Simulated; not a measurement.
Computed results, one entry a study.

## Convergence of a linear-scaling basis for Li2O(111) slab (81 atoms)

The cell holds 81 atoms: 27 O and 54 Li. Its edges and angles: a = 9.779 Å, b = 9.779 Å, c = 18.654 Å, α = 90.0°, β = 90.0°, γ = 120.0°. It derives from Li2O (fluorite-type). fluorite-type Li2O (a = 4.61 A), (111) slab of 3 repeat layers, 3 x 3 surface cells, 12 A of vacuum; atoms within 2.4 A of the bottom held; every coordinate displaced by a Gaussian of 0.03 A. Vacuum lies along c.

- method: Kohn-Sham DFT, PBE, PAW (set soft_2), plane waves (and 2 further levels or steps)
- program: unnamed code
- settings of one run: cutoff 420 eV, 1×1×1 k-mesh, Gaussian occupations, smearing width 0.05 eV, threads 4, repeats 1×1×1
- cost: 14 runs, 32 min in all on 4 threads of Arm Neoverse V1, shared host (the runs of this entry)
- notes: One k-point samples the zone, so gaps and level spacings can miss the band edges. The program’s warnings: xc potential rough in thin density. The geometry was built by rule, was displaced at random and isn’t relaxed at this level: its force components are 0.23 eV/Å r.m.s. Beside vacuum, support functions can miss their usual error bounds without a warning.
- free energy per atom: -326.5404 eV/atom
- r.m.s. force component: 0.2264 eV/Å
- spacing of highest filled and lowest empty level: 2.556 eV
- wall time of the 12 DFT runs: 32 min

Against plane waves at 750 eV, the forces differ by 0.14 meV/Å (0.061 %) with support functions medium, and by 0.09 meV/Å in the closest run (support functions medium, radius 4.07 Å). At 81 atoms the fastest of the runs at a preset level, support functions low, takes 5.5 times the time of plane waves, in 11 SCF cycles against 9.

[Hosts, paths, dates, database ids (printed as entryN), source tags and the programs' standing remarks are cut or masked in the printed files.]
